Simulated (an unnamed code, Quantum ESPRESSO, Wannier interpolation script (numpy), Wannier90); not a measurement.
**free-standing square Re monolayer, spacing 3.069 A: anomalous Hall and Nernst conductivities from Wannier functions**

Wanted: a Wannier model of free-standing square Re monolayer, spacing 3.069 A with spin–orbit coupling, checked against the run, and its Hall response.

Program: the unnamed code. Level of theory: PBEsol with U = 1 eV on Re, plane waves, spinors with spin–orbit coupling; Wannier interpolation. Results are calculated unless marked as measured.

This is a report of a sequence of runs, with most program output left out.

**1. The structure**

The cell holds 1 atom: 1 Re. Its edges and angles: a = 3.069 Å, b = 3.069 Å, c = 14.000 Å, α = 90.0°, β = 90.0°, γ = 90.0°. model lattice. Vacuum lies along c.

Structure file:

```cif
data_structure
_symmetry_space_group_name_H-M 'P 1'
_symmetry_Int_Tables_number 1
_cell_length_a 3.0690
_cell_length_b 3.0690
_cell_length_c 14.0000
_cell_angle_alpha 90.000
_cell_angle_beta 90.000
_cell_angle_gamma 90.000
_cell_volume 131.86
loop_
_atom_site_label
_atom_site_type_symbol
_atom_site_fract_x
_atom_site_fract_y
_atom_site_fract_z
_atom_site_occupancy
Re1 Re 0.00000 0.00000 0.50000 1
```

 

**2. The state with spin–orbit coupling**

Without spin–orbit coupling the anomalous Hall conductivity of a collinear magnet vanishes, so the run uses two-component states. It also sets the energy scale for the windows of the Wannier step. With the coupling on, the direction of the moments lowers the symmetry and decides which components may be finite. A path through the zone is solved too, as a test for the model.

Starting order: parallel moments, majority spin along (0.00, 0.00, 1.00).

input.yaml

```yaml
crystal:
  lattice:
    - [3.069, 0.0, 0.0]
    - [0.0, 3.069, 0.0]
    - [0.0, 0.0, 14.0]
  atoms:
    - { symbol: Re, position: [0.0, 0.0, 0.5], spin: 1.0, spin_axis: [0.0, 0.0, 1.0] }
kpoints:
  mp_grid: { grid: [7, 7, 1] }
  band_path:
    path: [[0.0, 0.0, 0.0], [0.0, 0.5, 0.0], [0.5, 0.5, 0.0], [0.0, 0.0, 0.0]]
    npoints: 15
scf:
  occupations: { method: fermi_dirac, width: 0.05 }
  n_extra_bands: 13
  max_iter: 120
hamiltonian:
  xc: pbesol
  pseudopotentials: { kind: nc_fr }
  hubbard: { sites: [{ species: Re, l: d, u_eff: 1.0 }], double_counting: fll }
magnetization:
  noncollinear: true
  spin_orbit: true
basis:
  ecutwfc: 780.0
output:
  write_bands: true
  eigenvalues: true
checkpoint:
  write: ck
```

Launch:

```sh
$ dft run input.yaml --threads 2 --pin off --max-ram 6144MiB --backend cpu --events-out ev --progress --plain --runs-dir out
```

Wall time 60 s (2 threads of Arm Neoverse V1, shared host); peak memory 0.94 GiB; 2 min of CPU time.

This step gave:

- Fermi energy: -0.7852 eV
- magnetization: 3.783 μB

Spin moment about the atom, smooth weight 0.5 Å wide by atom:

| atom | x (μB) | y (μB) | z (μB) | size |
| --- | --- | --- | --- | --- |
| Re1 | 0.00 | 0.00 | 2.36 | 2.36 |

The run ends ferromagnetic, in the typed pattern.

The cutoff lies under the one recommended for these potentials, to save time; total energies need not be converged at it.

**3. Overlaps and projections**

Hall sums need up to millions of k-points, far too many to solve directly. Wannier functions carry the Hamiltonian from a coarse mesh to any point. States in the frozen window are kept exactly on the mesh, and the wide outer window gives the s and p orbitals states to project on.

Trial orbitals: Re 6s, Re 6p and Re 5d (18 spinor functions). The windows are counted from the Fermi energy of the run before: outer to 38.0 eV above it, frozen to 3.0 eV.

input.yaml, the sections that differ from step 2:

```yaml
kpoints:
  mp_grid: { grid: [7, 7, 1] }
checkpoint:
  read: ck
  post_process_only: true
output:
  wannier:
    kmesh: [5, 5, 1]
    projections:
      - { species: Re, l: s, shell: 6 }
      - { species: Re, l: p, shell: 6 }
      - { species: Re, l: d, shell: 5 }
    seedname: w
    disentanglement:
      window: [-6.7, 37.21]
      frozen_window: [-6.7, 2.21]
      conv_tol: 1.0e-07
      mix: 1.0
    minimise: true
    conv_tol: 1.0e-05
    max_iter: 1500
    write_tb: true
    ahc: { kmesh: [15, 15, 1], sigma_tolerance_s_per_cm: 10.0 }
# crystal, scf, hamiltonian, magnetization, basis: as in step 2
```

Run time: 5.5 min. Hardware: 2 threads; peak memory 1.9 GiB; 11 min of CPU time.

Numbers from this step:

* gauge-invariant spread: 19.35 Å²
* total spread: 24.35 Å²
* line searches of the spread: 49
* subspace iterations: 79
* mean miss of frozen states between mesh points: 0.01975 eV

w.ahc.toml

```text
mesh = [15, 15, 1]
sigma_tolerance_s_per_cm = 10.0
# the errors of sigma are of its sum over the zone: they say nothing of the Wannier model that is summed
dis_n_iter = 79
dis_converged = true
minimise_n_iter = 49
minimise_converged = true
minimise_end = "settled"
b_vectors_match_mmn = true
fermi_source = "both-meshes"

[[fermi]]
fermi_ev = -0.7843
sigma_source = "wannier-interpolation"
sigma_s_per_cm = [-0.0002, 0.0006, -95.8216]

[fermi.scan]
fermi_ev = -0.7843
bz_sum = "stratified"
sigma_s_per_cm = [-0.0002, 0.0006, -95.8216]
sigma_error_s_per_cm = [0.0000, 0.0000, 7.7948]
stratified_sigma_s_per_cm = [-0.0002, 0.0006, -95.8216]
stratified_standard_error_s_per_cm = [0.0000, 0.0000, 7.7948]
near_crossing_error_s_per_cm = 7.7410
filled_states_min_max = [5, 8]
cells_refined = 3

[fermi.scan.terms_ang2]
omega_bar = [0.0000, -0.0000, 0.0020]
d_a = [0.0000, -0.0000, 0.0408]
d_d = [0.0000, 0.0000, 0.4761]
```

The run warns that some states missed the solver's threshold; the test on the path below shows whether that reached the model.

**4. Berry-phase sums**

Now the model is summed over the zone. Several meshes show the convergence; the finer ones use the symmetry of the state to skip equivalent points.

A script picks the subspace from the projections, lowers the spread by a short descent, and takes spin and orbital operators from the orthonormalised projections. Pairs of states closer than 0.02 eV are damped in the spin and orbital sums (the key broadening serves the optics alone). Meshes are rounded to multiples of the Wannier mesh, and the results are averaged over the point group, which imposes its zeros and equalities. The tops of the windows are set anew from the energies on the Wannier mesh. The cell holds 14.0 Å along the normal, vacuum included. Logs give S/cm of that cell; tables and results give the sheet's conductance, and components with a current or field along the normal have no meaning. The axis is that of the majority spin, which the programs print as a positive magnetization.

berry.in

```
seed = w
model = projections
fermi_energy = -0.78520
temperature = 200
threads = 2
electrons = 7
moments = -0.000 0.000 2.358
meshes = 55 55 1  115 115 1  170 170 1
reduce_mesh = true
outer_window = -6.7 36.62
frozen_window = -6.7 2.21
subspace_iterations = 15
spread_steps = 150
start = atomic
broadening = 0.2
plane = -0.5 -0.5 -0.0  1 0 0  0 1 0
plane_points = 61
node_window = 0.2
node_mesh = 14
tight_binding_limit = true
bands_file = bands.tsv
path = 0 0 0  0 0.5 0  0.5 0.5 0  0 0 0
check_window = 1.5
```

Launch:

```sh
$ python berry.py berry.in
```

Run time: 10 s. Hardware: 2 threads; peak memory 0.35 GiB.

Counting electrons on the dense mesh moves the Fermi energy by -87 meV from the typed one; the mesh and smearing of the self-consistent run and the miss of the model all enter. All sums of the script use the moved value.

The model follows the run's bands within 1.5 eV of the Fermi energy to 34 meV r.m.s. and 221 meV at worst, inside the 50 and 400 meV that were set as limits.

Wannier model against the run's bands. The electronic bands at the labelled points (eV, zero at the Fermi level of the self-consistent run; # counts the bands kept):

| point | #4 | #5 | #6 | #7 | #8 | #9 | #10 | #11 |
| --- | --- | --- | --- | --- | --- | --- | --- | --- |
| Γ | -2.87 | -1.90 | -1.39 | -0.78 | 0.14 | 0.22 | 0.63 | 1.43 |
| 0.53 of the way | -2.65 | -2.31 | -1.13 | -0.69 | -0.63 | 0.63 | 1.07 | 2.24 |
| X | -2.19 | -1.29 | -0.85 | -0.12 | 0.33 | 1.23 | 1.45 | 1.56 |
| 0.47 of the way | -2.02 | -1.93 | -0.63 | -0.30 | 0.16 | 1.64 | 1.70 | 2.35 |
| M | -1.83 | -1.46 | 0.51 | 0.64 | 2.01 | 2.08 | 3.34 | 3.85 |
| 0.47 of the way | -2.11 | -1.86 | -1.60 | -1.07 | -0.09 | 0.70 | 1.21 | 1.44 |
| Γ | -2.87 | -1.90 | -1.39 | -0.78 | 0.14 | 0.22 | 0.63 | 1.43 |

The same for DFT:

| point | #4 | #5 | #6 | #7 | #8 | #9 | #10 | #11 |
| --- | --- | --- | --- | --- | --- | --- | --- | --- |
| Γ | -2.87 | -1.90 | -1.39 | -0.78 | 0.14 | 0.22 | 0.63 | 1.43 |
| X | -2.19 | -1.29 | -0.85 | -0.05 | 0.24 | 1.19 | 1.45 | 1.56 |
| M | -1.83 | -1.49 | 0.52 | 0.69 | 1.94 | 2.07 | 3.14 | 3.71 |
| Γ | -2.87 | -1.90 | -1.39 | -0.78 | 0.14 | 0.22 | 0.63 | 1.43 |

On the meshes from coarse to fine the Hall conductance at 200 K reads -0.393, -0.387 and -0.397 e²/h. The last step changes it by about 3 %, so at the Fermi energy the sum has settled for this model.

On the meshes from coarse to fine the spin Hall component z:xy at 200 K reads -0.549, -0.553 and -0.554 (hbar/e) e²/h. The last step changes it by under 1 %, so at the Fermi energy the sum has settled for this model.

T = 200 K, mesh [170, 170, 1]. Table of anomalous Hall conductivity, xy by shift of the Fermi energy, zero at the neutral filling:

| shift of the Fermi energy (eV) | anomalous Hall conductivity, xy (e²/h) |
| --- | --- |
| -1.50 | -0.85 |
| -1.40 | -1.09 |
| -1.35 | -1.19 |
| -1.25 | -1.45 |
| -1.20 | -1.62 |
| -1.10 | -1.71 |
| -1.00 | -1.81 |
| -0.95 | -1.93 |
| -0.85 | -2.10 |
| -0.75 | -2.15 |
| -0.70 | -2.06 |
| -0.60 | -2.34 |
| -0.55 | -2.65 |
| -0.45 | -2.74 |
| -0.35 | -2.69 |
| -0.30 | -2.66 |
| -0.20 | -2.20 |
| -0.10 | -1.44 |
| -0.05 | -0.972 |
| 0.00 | -0.397 |
| 0.05 | -0.293 |
| 0.10 | -0.427 |
| 0.20 | -0.916 |
| 0.30 | -1.17 |
| 0.35 | -1.21 |
| 0.45 | -1.21 |
| 0.55 | -1.76 |
| 0.60 | -1.93 |
| 0.70 | -1.25 |
| 0.75 | -0.855 |
| 0.85 | -0.789 |
| 0.95 | -1.13 |
| 1.00 | -1.45 |
| 1.10 | -2.02 |
| 1.20 | -1.91 |
| 1.25 | -1.70 |
| 1.35 | -1.33 |
| 1.40 | -1.07 |
| 1.50 | -0.93 |

Bands and moments of 0 K. The anomalous Nernst conductivity, xy by T:

| T (K) | anomalous Nernst conductivity, xy (nA/K) |
| --- | --- |
| 50 | -0.179 |
| 100 | -0.658 |
| 150 | -1.08 |
| 200 | -1.38 |
| 300 | -1.75 |
| 400 | -2.00 |
| 500 | -2.19 |

T = 200 K, mesh [170, 170, 1]. Table of spin Hall conductivity, z:xy by shift of the Fermi energy, zero at the neutral filling:

| shift of the Fermi energy (eV) | spin Hall conductivity, z:xy ((hbar/e) e²/h) |
| --- | --- |
| -1.50 | -0.231 |
| -1.35 | 0.086 |
| -1.20 | 0.438 |
| -1.05 | 0.589 |
| -0.95 | 0.615 |
| -0.80 | 0.475 |
| -0.65 | -0.058 |
| -0.50 | -0.591 |
| -0.35 | -0.672 |
| -0.20 | -0.541 |
| -0.05 | -0.399 |
| 0.00 | -0.554 |
| 0.05 | -0.543 |
| 0.20 | -0.11 |
| 0.35 | 0.034 |
| 0.50 | -0.096 |
| 0.65 | -0.772 |
| 0.80 | -0.646 |
| 0.95 | -0.405 |
| 1.05 | 0.096 |
| 1.20 | 0.076 |
| 1.35 | -0.099 |
| 1.50 | -0.059 |

Sign(Ω) log10(1 + |Ω|/Å²), Ω along z of the filled states over k along [1.0, 0.0, 0.0] and k along [0.0, 1.0, 0.0].

Values, 12 rows by 16 columns, each cell a mean:
```
 0.04  0.04  0.33  0.69  0.18  0.53  0.32 -0.95 -0.94  0.33  0.54  0.19  0.70  0.33  0.04  0.04
 0.16  0.27  0.92  0.78  0.76  0.65  0.28 -0.46 -0.46  0.28  0.65  0.77  0.78  0.91  0.27  0.15
 0.62  0.75  0.77  0.66  0.59  0.34  0.20  0.14  0.14  0.20  0.34  0.59  0.66  0.76  0.75  0.62
 0.23  0.63  0.75  0.53  0.33  0.20  0.18  0.19  0.19  0.18  0.20  0.33  0.52  0.75  0.64  0.23
 0.45  0.58  0.39  0.24  0.19  0.16  0.12  0.01  0.01  0.12  0.16  0.19  0.24  0.39  0.58  0.45
-0.46 -0.82 -0.08  0.15  0.19  0.17 -0.18 -0.61 -0.61 -0.18  0.16  0.18  0.16 -0.08 -0.82 -0.46
-0.46 -0.81 -0.07  0.16  0.19  0.17 -0.18 -0.61 -0.62 -0.18  0.16  0.19  0.16 -0.07 -0.81 -0.46
 0.44  0.58  0.39  0.24  0.19  0.16  0.12  0.01  0.01  0.12  0.16  0.19  0.24  0.39  0.58  0.44
 0.23  0.63  0.74  0.52  0.33  0.20  0.17  0.19  0.19  0.18  0.20  0.33  0.53  0.74  0.62  0.23
 0.61  0.74  0.76  0.66  0.59  0.34  0.20  0.13  0.13  0.20  0.34  0.59  0.66  0.76  0.74  0.61
 0.15  0.27  0.91  0.78  0.77  0.65  0.28 -0.46 -0.47  0.27  0.66  0.77  0.79  0.92  0.27  0.15
 0.04  0.04  0.33  0.69  0.19  0.53  0.32 -0.95 -0.95  0.33  0.54  0.19  0.70  0.34  0.04  0.04
```
Columns: k along [1.0, 0.0, 0.0] from -0.5 to 0.5; rows upwards: k along [0.0, 1.0, 0.0] from -0.5 to 0.5.

**5. The same on the program's own minimised functions**

The Hall conductivity doesn't hang on the choice of functions if both span the same states, so a second set is a check.

berry.in

```
seed = w
model = tb_file
fermi_energy = -0.78520
temperature = 200
threads = 2
electrons = 7
moments = -0.000 0.000 2.358
meshes = 55 55 1  115 115 1
all_quantities = false
reduce_mesh = true
bands_file = bands.tsv
path = 0 0 0  0 0.5 0  0.5 0.5 0  0 0 0
check_window = 1.5
```

Launch:

```sh
$ python berry.py berry.in
```

It took 1.3 s on 2 threads; peak memory 0.08 GiB; 2 s of CPU time.

Read from the output:

* miss along the path near the Fermi energy, r.m.s.: 0.02093 eV
* total spread: 24.35 Å²

On the same mesh the Hall value goes from -0.387 to -0.947 e²/h, a change of 145 %, so this choice matters. The Nernst value goes from -1.5 to -1.3 nA/K.

**6. A variant**

One choice of the model is changed to see whether the results hang on it: a narrow outer window.

berry.in

```
seed = w
model = projections
fermi_energy = -0.78520
temperature = 200
threads = 2
electrons = 7
moments = -0.000 0.000 2.358
meshes = 55 55 1  115 115 1
reduce_mesh = true
frozen_window = -6.7 2.21
subspace_iterations = 15
spread_steps = 150
start = atomic
broadening = 0.2
outer_window = -6.7 8.14
bands_file = bands.tsv
path = 0 0 0  0 0.5 0  0.5 0.5 0  0 0 0
check_window = 1.5
```

Launch:

```sh
$ python berry.py berry.in
```

Wall time 5.2 s (2 threads); peak memory 0.35 GiB.

This step gave:

| Quantity | Value |
| --- | --- |
| gauge-invariant spread | 34.70 Å² |
| miss along the path near the Fermi energy, r.m.s. | 0.06020 eV |
| miss along the path near the Fermi energy, largest | 0.2568 eV |
| total spread | 65.55 Å² |

The miss along the path goes from 34 to 60 meV r.m.s. That is beyond the limits, so its sums don't count.

**7. A variant**

One choice of the model is changed to see whether the results hang on it: a long subspace iteration.

Changes to berry.in since step 6:

```diff
@@ -9,4 +9,4 @@
 reduce_mesh = true
+outer_window = -6.7 36.62
 frozen_window = -6.7 2.21
-subspace_iterations = 15
 spread_steps = 150
@@ -14,3 +14,3 @@
 broadening = 0.2
-outer_window = -6.7 8.14
+subspace_iterations = 120
 bands_file = bands.tsv
```

Launch:

```sh
$ python berry.py berry.in
```

It took 23 s on 2 threads; peak memory 0.35 GiB.

Read from the output:

```
gauge-invariant spread                             : 18.81 Å²
miss along the path near the Fermi energy, r.m.s.  : 0.03787 eV
miss along the path near the Fermi energy, largest : 0.1976 eV
total spread                                       : 24.11 Å²
```

On the same mesh the Hall value goes from -0.387 to -0.351 e²/h, a change of 9.3 %. The Nernst value goes from -1.5 to -1.3 nA/K.

**8. Outcome**

| Quantity | Value |
| --- | --- |
| state | ferromagnetic |
| anomalous Hall conductivity at 200 K, σ_xy | -0.397 e²/h |
| anomalous Nernst conductivity at 200 K, α_xy | -1.38 nA/K |
| spin Hall conductivity z:xy (spin:current,field) at 200 K | -0.554 (hbar/e) e²/h |
| Wannier functions | 18, miss along the path 34 meV r.m.s. near the Fermi energy |

In words: At 200 K the intrinsic Hall conductivity of the sheet is -0.397 e²/h (in doubt, see below). The spin Hall conductivity z:xy is -0.554 (hbar/e) e²/h. Within ±1.0 eV this spin Hall component is largest in size, about -0.77, with the Fermi energy shifted by 0.65 eV, and it changes sign in that range; away from zero shift the mesh wasn't checked. Two sets of Wannier functions give Hall values 59 % apart on the same mesh, more than the last mesh step, so the model limits the accuracy; the Wannier mesh, the windows and the projections are the settings to tighten. In doubt: the Hall value (on a common mesh another Wannier model of this state gives -0.947 against -0.387 for one component). A shift of the Fermi energy by ±0.1 eV moves the largest component between -1.44 and -0.293 e²/h, so doping, disorder or another functional can change it much. The curve is so steep there that the model's miss of 34 meV alone stands for about 0.23 e²/h. The curvature is concentrated in small spots (up to 220 Å² on the map), which is why the sums need dense meshes. In the results only the spin Hall component with the spin along the moments is given; where spin–orbit splittings are small, it also hangs on the damping of close pairs (0.02 eV here). Only the intrinsic part is computed; wherever there are carriers, scattering adds side-jump and skew parts of either sign. The typed magnetic state was kept; it was not shown to be the lowest, and a real sample may order otherwise. The atoms were not relaxed.

[Logs and program files are shortened in this print: banners, set-up blocks, solver, clock and traceback lines can be left out without a mark of their own.]

[Logs are printed without paths, hosts, clocks, repeated set-up lines and the standing remarks that a program may print on its own settings, such as how far it seeks lower states.]

[Hosts, paths, dates, database ids (printed as entryN), source tags and the programs' standing remarks are cut or masked in the printed files.]

[Where a cell is said to come from a database of computed structures, the database is the Materials Project.]

[Lattice constants of own cells that a recipe calls measured were typed without a cited source.]

[This study's Quantum ESPRESSO runs used version 7.5.]
